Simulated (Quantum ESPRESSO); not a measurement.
# Angle-resolved view of the (110) face of zinc-blende BN (18-atom slab), part 2 of 5

Aim: the bands that angle-resolved photoemission would see on the (110) face of zinc-blende BN (18-atom slab), and the vacuum level.

Quantum ESPRESSO 7.5; DFT, PBEsol, plane waves, ultrasoft GBRV pseudopotentials, scalar-relativistic.

So far, gap on the k-mesh (eV): step 2 (relaxation) 2.40.

## (3) Self-consistent run

The self-consistent run comes first.

The input, scf.in:

```
&control
  calculation = 'scf'
  prefix = 'pes'
  outdir = './tmp'
  pseudo_dir = './pp'
  tprnfor = .true.
/
&system
  ibrav = 0
  nat = 18
  ntyp = 2
  ecutwfc = 40.0
  ecutrho = 200.0
  occupations = 'smearing'
  nbnd = 50
  smearing = 'fd'
  degauss = 0.00147
/
&electrons
  conv_thr = 1.1e-07
  mixing_beta = 0.3
  electron_maxstep = 120
  mixing_mode = 'local-TF'
/
ATOMIC_SPECIES
N 14.0070 n_pbesol_v1.2.uspp.F.UPF
B 10.8100 b_pbesol_v1.4.uspp.F.UPF
CELL_PARAMETERS angstrom
 2.556191030 0.000000000 0.000000000
 0.000000000 3.615001150 0.000000000
 0.000000000 0.000000000 24.524763950
ATOMIC_POSITIONS crystal
N 0.500000000 0.233975650 0.707589020
B 0.000000000 0.050227280 0.698932590
B 0.500000000 0.501847370 0.658088470
N 1.000000000 0.744371210 0.657111690
B 0.000000000 0.002179680 0.603456060
N 0.500000000 0.251076030 0.603866660
B 0.500000000 0.500000000 0.552114490
N 1.000000000 0.750000000 0.552114490
B 0.000000000 0.000000000 0.500000000
N 0.500000000 0.250000000 0.500000000
B 0.500000000 0.500000000 0.447885510
N 1.000000000 0.750000000 0.447885510
B 0.000000000 0.002179680 0.396543940
N 0.500000000 0.251076030 0.396133340
B 0.500000000 0.501847370 0.341911530
N 1.000000000 0.744371210 0.342888310
B 0.000000000 0.050227280 0.301067410
N 0.500000000 0.233975650 0.292410980
K_POINTS automatic
10 8 1 0 0 0
```

The run is started by

```
$ OMP_NUM_THREADS=1 mpirun -n 4 pw.x -nk 4 -in scf.in > scf.out
```

Output:

```text
[banner, memory and clock lines left out]
Program PWSCF v.7.5 starts

          URL

     Message from routine setup:
     using ibrav=0 with symmetry is DISCOURAGED, use correct ibrav instead

     G-vector sticks info

     bravais-lattice index     =            0
     lattice parameter (alat)  =       4.8305  a.u.
     unit-cell volume          =    1529.3370 (a.u.)^3
     number of atoms/cell      =           18
     number of atomic types    =            2
     number of electrons       =        72.00
     number of Kohn-Sham states=           50
     kinetic-energy cutoff     =      40.0000  Ry
     charge density cutoff     =     200.0000  Ry
     scf convergence threshold =      1.1E-07
     mixing beta               =       0.3000
     number of iterations used =            8  local-TF  mixing
     Exchange-correlation= SLA  PW   PSX  PSC
                           (   1   4  10   8   0   0   0)

     celldm(1)=   4.830501  celldm(2)=   0.000000  celldm(3)=   0.000000
     celldm(4)=   0.000000  celldm(5)=   0.000000  celldm(6)=   0.000000

     crystal axes: (cart. coord. in units of alat)
               a(1) = (   1.000000   0.000000   0.000000 )
               a(2) = (   0.000000   1.414214   0.000000 )
               a(3) = (   0.000000   0.000000   9.594261 )

     reciprocal axes: (cart. coord. in units 2 pi/alat)
               b(1) = (  1.000000  0.000000  0.000000 )
               b(2) = (  0.000000  0.707107  0.000000 )
               b(3) = (  0.000000  0.000000  0.104229 )

     PseudoPot. # 1 for N  read from file:
     ./pp/n_pbesol_v1.2.uspp.F.UPF
     Pseudo is Ultrasoft + core correction, Zval =  5.0
     Generated by new atomic code, or converted to UPF format
     Using radial grid of  729 points,  4 beta functions with:
                l(1) =   0
                l(2) =   0
                l(3) =   1
                l(4) =   1
     Q(r) pseudized with  8 coefficients,  rinner =    0.900   0.900   0.900

     PseudoPot. # 2 for B  read from file:
     ./pp/b_pbesol_v1.4.uspp.F.UPF
     Pseudo is Ultrasoft + core correction, Zval =  3.0
     Generated by new atomic code, or converted to UPF format
     Using radial grid of  781 points,  4 beta functions with:
                l(1) =   0
                l(2) =   0
                l(3) =   1
                l(4) =   1
     Q(r) pseudized with  8 coefficients,  rinner =    1.100   1.100   1.100

     atomic species   valence    mass     pseudopotential
     N                 5.00    14.00700     N ( 1.00)
     B                 3.00    10.81000     B ( 1.00)

      4 Sym. Ops. (no inversion) found

   Cartesian axes

     site n.     atom                  positions (alat units)
         1        N      tau(   1) = (   0.5000000   0.3308916   6.7887938  )
         2        B      tau(   2) = (   0.0000000   0.0710321   6.7057417  )
         3        B      tau(   3) = (   0.5000000   0.7097196   6.3138726  )
         4        N      tau(   4) = (   1.0000000   1.0527002   6.3045011  )
         5        B      tau(   5) = (   0.0000000   0.0030825   5.7897150  )
         6        N      tau(   6) = (   0.5000000   0.3550752   5.7936544  )
         7        B      tau(   7) = (   0.5000000   0.7071070   5.2971305  )
         8        N      tau(   8) = (   1.0000000   1.0606605   5.2971305  )
         9        B      tau(   9) = (   0.0000000   0.0000000   4.7971305  )
        10        N      tau(  10) = (   0.5000000   0.3535535   4.7971305  )
        11        B      tau(  11) = (   0.5000000   0.7071070   4.2971305  )
        12        N      tau(  12) = (   1.0000000   1.0606605   4.2971305  )
        13        B      tau(  13) = (   0.0000000   0.0030825   3.8045461  )
        14        N      tau(  14) = (   0.5000000   0.3550752   3.8006067  )
        15        B      tau(  15) = (   0.5000000   0.7097196   3.2803885  )
        16        N      tau(  16) = (   1.0000000   1.0527002   3.2897599  )
        17        B      tau(  17) = (   0.0000000   0.0710321   2.8885193  )
        18        N      tau(  18) = (   0.5000000   0.3308916   2.8054673  )

     number of k points=    30  Fermi-Dirac smearing, width (Ry)=  0.0015
                       cart. coord. in units 2pi/alat
        k(    1) = (   0.0000000   0.0000000   0.0000000), wk =   0.0250000
        k(    2) = (   0.0000000   0.0883883   0.0000000), wk =   0.0500000
        k(    3) = (   0.0000000   0.1767766   0.0000000), wk =   0.0500000
        k(    4) = (   0.0000000   0.2651650   0.0000000), wk =   0.0500000
        k(    5) = (   0.0000000  -0.3535533   0.0000000), wk =   0.0250000
        k(    6) = (   0.1000000   0.0000000   0.0000000), wk =   0.0500000
        k(    7) = (   0.1000000   0.0883883   0.0000000), wk =   0.1000000
        k(    8) = (   0.1000000   0.1767766   0.0000000), wk =   0.1000000
        k(    9) = (   0.1000000   0.2651650   0.0000000), wk =   0.1000000
        k(   10) = (   0.1000000  -0.3535533   0.0000000), wk =   0.0500000
        k(   11) = (   0.2000000   0.0000000   0.0000000), wk =   0.0500000
        k(   12) = (   0.2000000   0.0883883   0.0000000), wk =   0.1000000
        k(   13) = (   0.2000000   0.1767766   0.0000000), wk =   0.1000000
        k(   14) = (   0.2000000   0.2651650   0.0000000), wk =   0.1000000
        k(   15) = (   0.2000000  -0.3535533   0.0000000), wk =   0.0500000
        k(   16) = (   0.3000000   0.0000000   0.0000000), wk =   0.0500000
[...]
k(   23) = (   0.4000000   0.1767766   0.0000000), wk =   0.1000000
        k(   24) = (   0.4000000   0.2651650   0.0000000), wk =   0.1000000
        k(   25) = (   0.4000000  -0.3535533   0.0000000), wk =   0.0500000
        k(   26) = (  -0.5000000   0.0000000   0.0000000), wk =   0.0250000
        k(   27) = (  -0.5000000   0.0883883   0.0000000), wk =   0.0500000
        k(   28) = (  -0.5000000   0.1767766   0.0000000), wk =   0.0500000
        k(   29) = (  -0.5000000   0.2651650   0.0000000), wk =   0.0500000
        k(   30) = (  -0.5000000  -0.3535533   0.0000000), wk =   0.0250000

     Dense  grid:    73019 G-vectors     FFT dimensions: (  24,  32, 216)

     Smooth grid:    52275 G-vectors     FFT dimensions: (  20,  27, 192)

     Initial potential from superposition of free atoms

     starting charge      71.9974, renormalised to      72.0000

     negative rho (up, down):  6.956E-05 0.000E+00
     Starting wfcs are   72 randomized atomic wfcs

     per-process dynamical memory:   106.0 Mb

     Self-consistent Calculation

     iteration #  1     ecut=    40.00 Ry     beta= 0.30
[...]
iteration # 17     ecut=    40.00 Ry     beta= 0.30
     Davidson diagonalization with overlap
     ethr =  1.58E-09,  avg # of iterations =  2.6

     negative rho (up, down):  5.258E-04 0.000E+00

     total energy              =    -239.56559551 Ry
     estimated scf accuracy    <       0.00000032 Ry

     iteration # 18     ecut=    40.00 Ry     beta= 0.30
     Davidson diagonalization with overlap
     ethr =  4.45E-10,  avg # of iterations =  2.0

     negative rho (up, down):  4.758E-04 0.000E+00

     total energy              =    -239.56559561 Ry
     estimated scf accuracy    <       0.00000015 Ry

     iteration # 19     ecut=    40.00 Ry     beta= 0.30
     Davidson diagonalization with overlap
     ethr =  2.06E-10,  avg # of iterations =  1.2

     negative rho (up, down):  4.661E-04 0.000E+00

     End of self-consistent calculation

          k = 0.0000 0.0000 0.0000 (  6501 PWs)   bands (ev):

   -18.6938 -18.1584 -17.3218 -16.1608 -14.7076 -13.5472 -13.1673 -12.9347
   -12.9210  -7.4546  -7.0236  -6.6745  -6.6323  -6.1987  -5.3460  -5.3007
    -4.8975  -3.7363  -3.6478  -3.5052  -3.2472  -2.9255  -2.7418  -2.7239
    -1.9139  -1.3745  -1.3149  -0.9091  -0.0796   0.1946   0.4001   0.5131
     0.9856   1.2865   1.6217   1.7431   6.0611   6.8087   7.2184   7.5461
     7.9894   8.5684   8.7183   9.5385   9.8139  10.3404  10.3454  10.7407
    10.7484  10.9528

          k = 0.0000 0.0884 0.0000 (  6508 PWs)   bands (ev):

   -18.5671 -18.0346 -17.2048 -16.0597 -14.6490 -13.6263 -13.6023 -13.2619
   -13.1721  -7.4432  -7.3950  -6.9508  -6.8020  -6.1956  -5.0037  -4.9239
    -4.3606  -3.8883  -3.4887  -3.3834  -3.1354  -2.6484  -2.6270  -2.5727
    -1.8441  -1.5294  -0.9887  -0.8940  -0.1459   0.0732   0.3668   0.4527
     0.7609   0.9899   1.5696   1.7110   6.1887   6.7928   7.2301   7.6678
     8.1408   8.7312   8.8354   9.6788   9.9537  10.6054  10.6085  10.7241
    10.8523  10.9183

          k = 0.0000 0.1768 0.0000 (  6506 PWs)   bands (ev):

   -18.1901 -17.6671 -16.8600 -15.7692 -14.6077 -14.5137 -14.2632 -13.7481
   -13.6785  -8.2375  -8.0225  -7.0286  -6.6335  -5.8075  -5.4895  -4.0866
    -3.6197  -3.4479  -3.0247  -2.8113  -2.8090  -2.5170  -2.3465  -1.9913
    -1.6473  -1.2344  -0.8651  -0.8013  -0.3481  -0.0299   0.0254   0.1922
[...]
11.3159  11.5251

          k = 0.0000 0.2652 0.0000 (  6528 PWs)   bands (ev):

[...]
11.5713  11.6967

          k = 0.0000-0.3536 0.0000 (  6506 PWs)   bands (ev):

[...]
11.5401  11.6970

          k = 0.1000 0.0000 0.0000 (  6515 PWs)   bands (ev):

[...]
10.6564  11.3221

          k = 0.1000 0.0884 0.0000 (  6508 PWs)   bands (ev):

[...]
10.8525  11.1314

          k = 0.1000 0.1768 0.0000 (  6501 PWs)   bands (ev):

[...]
11.3343  11.3369

          k = 0.1000 0.2652 0.0000 (  6505 PWs)   bands (ev):

[...]
11.7136  11.7519

          k = 0.1000-0.3536 0.0000 (  6504 PWs)   bands (ev):

[...]
11.7604  11.8299

          k = 0.2000 0.0000 0.0000 (  6544 PWs)   bands (ev):

[...]
11.1553  11.7579

          k = 0.2000 0.0884 0.0000 (  6515 PWs)   bands (ev):

[...]
11.1915  11.6931

          k = 0.2000 0.1768 0.0000 (  6521 PWs)   bands (ev):

[...]
11.4053  11.6357

          k = 0.2000 0.2652 0.0000 (  6517 PWs)   bands (ev):

[...]
11.9895  12.1400

          k = 0.2000-0.3536 0.0000 (  6516 PWs)   bands (ev):

[...]
12.1089  12.1231

          k = 0.3000 0.0000 0.0000 (  6530 PWs)   bands (ev):

[...]
11.4681  11.9510

          k = 0.3000 0.0884 0.0000 (  6528 PWs)   bands (ev):

[...]
k = 0.3000 0.1768 0.0000 (  6542 PWs)   bands (ev):

[...]
k = 0.3000 0.2652 0.0000 (  6558 PWs)   bands (ev):

[...]
k = 0.3000-0.3536 0.0000 (  6550 PWs)   bands (ev):

[...]
k = 0.4000 0.0000 0.0000 (  6508 PWs)   bands (ev):

[...]
k = 0.4000 0.0884 0.0000 (  6533 PWs)   bands (ev):

[...]
k = 0.4000 0.1768 0.0000 (  6565 PWs)   bands (ev):

[...]
12.2761  12.7161

          k = 0.4000 0.2652 0.0000 (  6581 PWs)   bands (ev):

[...]
12.6239  12.8591

          k = 0.4000-0.3536 0.0000 (  6588 PWs)   bands (ev):

[...]
12.5546  12.6575

          k =-0.5000 0.0000 0.0000 (  6522 PWs)   bands (ev):

[...]
11.9620  12.0823

          k =-0.5000 0.0884 0.0000 (  6512 PWs)   bands (ev):

[...]
12.1012  12.2442

          k =-0.5000 0.1768 0.0000 (  6568 PWs)   bands (ev):

[...]
12.7268  12.8123

          k =-0.5000 0.2652 0.0000 (  6592 PWs)   bands (ev):

[...]
-1.0302  -0.9749   1.5329   1.6363   5.5808   5.6340   9.4840   9.6429
     9.7482  10.1419  10.5148  10.8174  11.5895  11.6651  12.2662  12.7515
    12.7845  12.8562

          k =-0.5000-0.3536 0.0000 (  6616 PWs)   bands (ev):

   -14.5118 -14.4231 -14.1698 -14.0030 -13.6905 -13.4554 -13.1900 -12.6749
   -12.5141  -9.3436  -9.1682  -8.9706  -8.5317  -8.1743  -7.6547  -6.9985
    -6.6418  -5.9820  -5.3624  -5.1523  -4.5732  -4.3013  -4.0265  -3.5615
    -3.0748  -3.0621  -2.5705  -1.9113  -1.8404  -1.7911  -1.2296  -0.9763
    -0.9235  -0.7215   1.5979   1.7009   5.7867   5.8432  10.3894  10.4801
    10.8823  11.1008  11.2192  11.6744  11.8408  11.9107  11.9378  12.5572
    12.5884  12.6789

     the Fermi energy is     3.0738 ev

!    total energy              =    -239.56559562 Ry
     estimated scf accuracy    <       0.00000003 Ry
     smearing contrib. (-TS)   =       0.00000000 Ry
     internal energy E=F+TS    =    -239.56559562 Ry

     The total energy is F=E-TS. E is the sum of the following terms:
     one-electron contribution =   -4326.44689377 Ry
     hartree contribution      =    2190.81705760 Ry
     xc contribution           =     -75.91973801 Ry
     ewald contribution        =    1971.98397857 Ry

     convergence has been achieved in  19 iterations

     negative rho (up, down):  4.661E-04 0.000E+00

     Forces acting on atoms (cartesian axes, Ry/au):

     atom    1 type  1   force =     0.00000000    0.00087942    0.00029625
     atom    2 type  2   force =    -0.00000000    0.00084448    0.00042504
     atom    3 type  2   force =     0.00000000    0.00010423    0.00025510
     atom    4 type  1   force =     0.00000000    0.00001807    0.00031879
     atom    5 type  2   force =     0.00000000   -0.00040373    0.00055710
     atom    6 type  1   force =    -0.00000000   -0.00022745    0.00030610
     atom    7 type  2   force =     0.00000000   -0.00154485   -0.00038206
     atom    8 type  1   force =    -0.00000000   -0.00189738   -0.00268656
     atom    9 type  2   force =     0.00000000    0.00285139    0.00000000
     atom   10 type  1   force =     0.00000000    0.00160302    0.00000000
     atom   11 type  2   force =     0.00000000   -0.00154485    0.00038206
     atom   12 type  1   force =     0.00000000   -0.00189738    0.00268656
     atom   13 type  2   force =     0.00000000   -0.00040373   -0.00055710
     atom   14 type  1   force =     0.00000000   -0.00022745   -0.00030610
     atom   15 type  2   force =    -0.00000000    0.00010423   -0.00025510
     atom   16 type  1   force =    -0.00000000    0.00001807   -0.00031879
     atom   17 type  2   force =     0.00000000    0.00084448   -0.00042504
     atom   18 type  1   force =     0.00000000    0.00087942   -0.00029625

     Total force =     0.006519     Total SCF correction =     0.000441

     XML data file, charge density, pseudopotentials, collected wavefunctions

                                        0.00s GPU  (     902 calls)
```

Elapsed: 81 s, on 4 MPI ranks of Arm Neoverse V2, shared host.

Numbers from this step:

| Property | Result |
| --- | --- |
| free energy | -3259.4560 eV |
| Fermi energy | 3.074 eV |
| gap on the k-mesh | 2.403 eV |

## (4) Planar potential and vacuum level

pp.x writes the bare plus Hartree potential and average.x takes its planar mean, whose flat part in the vacuum is the vacuum level.

The input, pp.in:

```
&inputpp
  prefix = 'pes'
  outdir = './tmp'
  filplot = 'v.dat'
  plot_num = 11
/
```

The input, average.in:

```
1
v.dat
1.0
400
3
3.779
```

The run is started by

```
$ OMP_NUM_THREADS=1 pp.x -in pp.in > pp.out
$ OMP_NUM_THREADS=1 average.x < average.in > average.out
```

Output:

```text
[banner, memory and clock lines left out]
Program POST-PROC v.7.5 starts

          URL

     ./tmp/pes.save/

     IMPORTANT: XC functional enforced from input :
     Exchange-correlation= PBESOL
                           (   1   4  10   8   0   0   0)
     Any further DFT definition will be discarded
     Please, verify this is what you really want

     G-vector sticks info

     negative rho (up, down):  4.661E-04 0.000E+00

     Calling punch_plot, plot_num =  11
     Writing data to file  v.dat
     Message from routine chdens:
     namelist plot not found or invalid, exiting
```

Elapsed: 1.4 s, on 1 MPI rank.

This step gave:

```yaml
ionisation_potential_upper_face: 6.711 eV
upper_vacuum_level_less_the_lowest_empty_level_kohn_sham_affinity: 4.309 eV
ionisation_potential_lower_face: 6.711 eV
```

The planar mean, electrostatic potential oscillates, so the rows of the table below give means over windows of 1.29 Å about each position, cut where the curve ends. Its maxima inside the range that stand out by 2 % of the span (Å: eV): 7.8: -6.83, 9.1: -3.34, 10.4: -4.11, 11.6: -3.96, 12.9: -3.96, 14.2: -4.11, 15.5: -3.34, 16.7: -6.83. Its minima: 7.3: -13.3, 8.4: -15.7, 9.7: -15.2, 11.0: -15.3, 12.3: -15.3, 13.5: -15.3, 14.8: -15.2, 16.1: -15.7, 17.2: -13.3.

From the valence-band maximum. Planar mean, electrostatic potential against z; means over each step:

z (Å), planar mean, electrostatic potential (eV) and a bar from the least value:
```
     0.65        6.7 ##############################
     1.94        6.7 ##############################
     3.23        6.7 ##############################
     4.52        6.7 ##############################
     5.80        6.1 #############################
     7.10       -6.9 ######
     8.38      -10.2 
     9.68       -9.3 #
    10.96       -9.5 #
    12.25       -9.5 #
    13.54       -9.5 #
    14.84       -9.3 #
    16.12      -10.1 
    17.41       -7.0 ######
    18.71        6.0 #############################
    20.00        6.7 ##############################
    21.29        6.7 ##############################
    22.57        6.7 ##############################
    23.86        6.7 ##############################
```

(Part 2 of 5 ends here.)

[Logs are printed without paths, hosts, clocks, repeated set-up lines and the standing remarks that a program may print on its own settings, such as how far it seeks lower states.]

[Hosts, paths, dates, database ids (printed as entryN), source tags and the programs' standing remarks are cut or masked in the printed files.]

[Maps of the electrostatic potential energy from the unnamed code leave out the sawtooth potential of an applied field or a dipole correction, so their vacuum need not be flat; work functions include it.]
